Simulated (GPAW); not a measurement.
**Settings that the conductance of CO in line between two W chains needs**

The cell holds 16 atoms: 14 W, 1 C and 1 O. Its edges and angles: a = 9.000 Å, b = 9.000 Å, c = 33.796 Å, α = 90.0°, β = 90.0°, γ = 90.0°. Regions: left lead, 7 atoms (7 W); channel, 2 atoms (1 C and 1 O); right lead, 7 atoms (7 W). Vacuum lies along a and b. The structure is stacked along c, and the current runs across the ab planes.

```yaml
method: GPAW LCAO, PAW setups; Landauer transmission from Green's functions with principal layers (ASE), zero bias (and 1 further level or step)
program: GPAW 26.7.0
settings_of_one_run: DZP basis, PBE, grid spacing 0.18 Å, smearing width 0.1 eV, energies (-2, 2, 0.05) eV, broadening 0.0001 eV, 1×1×3 SCF mesh, 10 k-points along the leads, period 11.25 Å, temperature 200 K, bias (0.1, 0.2, 0.5, 1, 1.5, 2) V
cost: 18 runs, 70 min in all on 2 threads of Intel Xeon 6975P-C (Granite Rapids), shared host (the runs of this entry)
notes: The geometry was built from estimated bond lengths and not relaxed, so the numbers describe this model structure. The run had no spin polarisation, so a magnetic state, which chains and small molecules with open shells often have, wasn’t tested. Spin-orbit coupling is left out, which matters for the heavy atoms here. The currents use the zero-bias T(E) throughout, which holds only while the bias is small against the distance to the nearest feature.
conductance_at_the_base_settings: 1.78 G₀
range_over_the_grid_spacing_0p14_to_0p3_a: 1.78 to 1.79 G₀
range_over_the_width_of_the_vacuum_box_5_to_13_a: 1.78 to 1.80 G₀
range_over_the_k_points_along_the_junction_cell_1_to_6: 1.76 to 1.78 G₀
range_over_the_k_points_along_the_lead_2_to_30: 1.78 to 1.78 G₀
```

At the base settings the conductance, averaged at 200 K, is 1.78 G₀. In the grid spacing, no value tried moves the conductance by 3 %.

[Logs are printed without paths, hosts, clocks, repeated set-up lines and the standing remarks that a program may print on its own settings, such as how far it seeks lower states.]

[Hosts, paths, dates, database ids (printed as entryN), source tags and the programs' standing remarks are cut or masked in the printed files.]
